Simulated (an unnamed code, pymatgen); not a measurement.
# Powder indexing, worked

Radiation: Cu Kα1 X-rays, λ = 1.54056 Å. One phase. It contains Zn, S and Mg.

Calculated pattern (pymatgen): kinematic powder X-ray diffraction, neutral independent atoms without anomalous dispersion, Lorentz-polarisation factor of an unpolarised beam without monochromator, isotropic B of 1.53 Å² (Zn), 1.98 Å² (S) and 2.07 Å² (Mg). In this Laue class inequivalent planes fall at the same angle; a line is named by one strong member, which may differ between radiations. Listed are lines of intensity 0.1 or more between 5° and 80°.

2θ in degrees (relative intensity): 9.962 (33), 19.999 (7.4), 28.367 (7.7), 30.135 (7.2), 30.195 (0.6), 34.954 (100), 40.643 (0.7), 41.906 (5.1), 50.226 (28), 50.305 (29), 51.341 (2.9), 51.457 (0.2), 54.588 (2.4), 58.689 (0.8), 59.695 (0.9), 59.730 (0.6), 59.800 (1.6), 62.653 (12), 62.789 (3.8), 66.513 (0.7), 67.418 (0.9), 70.295 (0.9), 73.831 (6.6), 74.760 (0.3), 74.854 (0.2)

Find the lattice, the cell and the symmetry.

The lines index on hexagonal axes, where 1/d² = 4(h² + hk + k²)/(3a²) + l²/c². Least squares over the listed lines gives 4/(3a²) = 0.101191 and 1/c² = 0.012705 Å⁻².

```
2θ (°)  1/d² obs  hkl  1/d² calc
 9.962   0.01271  001    0.01270
19.999   0.05082  002    0.05082
28.367   0.10119  100    0.10119
30.135   0.11390  011    0.11390
30.195   0.11434  003    0.11434
34.954   0.15201  012    0.15201
40.643   0.20327  004    0.20327
41.906   0.21553  013    0.21553
50.226   0.30357  110    0.30357
50.305   0.30447  104    0.30446
51.341   0.31628  111    0.31628
51.457   0.31761  005    0.31761
54.588   0.35440  112    0.35439
58.689   0.40476  200    0.40476
59.695   0.41747  201    0.41747
59.730   0.41792  113    0.41791
59.800   0.41880  105    0.41880
62.653   0.45558  202    0.45558
```

(The table shows the first 18 lines; the rest index alike.) Cell: a = 3.6299 Å, c = 8.8720 Å; volume 101.2 Å³.

In the true structure no condition holds for general hkl: the lattice is primitive. The space group sets no further condition on zones or rows. Absences alone leave P3, P-3, P312, P321, P3m1, P31m, P-31m, P-3m1, P6, P-6, P6/m, P622, P6mm, P-6m2, P-62m and P6/mmm; intensities must choose among them.

The lines alone don't give the cell's content. In the model, 1 formula unit of Mg2ZnS3 fills the cell, 16.9 Å³ a site, density 3.45 g/cm³.

The structure behind the pattern is Mg2ZnS3 in P-3m1 (no. 164):

```csv
site,atom,x,y,z
1a,Zn,0,0,0
1b,S,0,0,1/2
2d,S,2/3,1/3,0.8409
2d,Mg,2/3,1/3,0.3308
```

A made-up structure: cell and coordinates come from a PBEsol relaxation of a made-up starting structure.

Run times and hardware (Mg2ZnS3), all on 4 threads of Arm Neoverse V2, shared host:

| program | run | level | atoms | k-mesh | cutoff | wall time |
| --- | --- | --- | --- | --- | --- | --- |
| pymatgen | X-ray powder pattern | – | – | – | – | 1.2 s |
| unnamed code | cell relaxation | PBEsol | 6 | 8×8×3 | 420 eV | 5.6 s |

[Logs are printed without paths, hosts, clocks, repeated set-up lines and the standing remarks that a program may print on its own settings, such as how far it seeks lower states.]

[A formula made up here can match a known compound.]
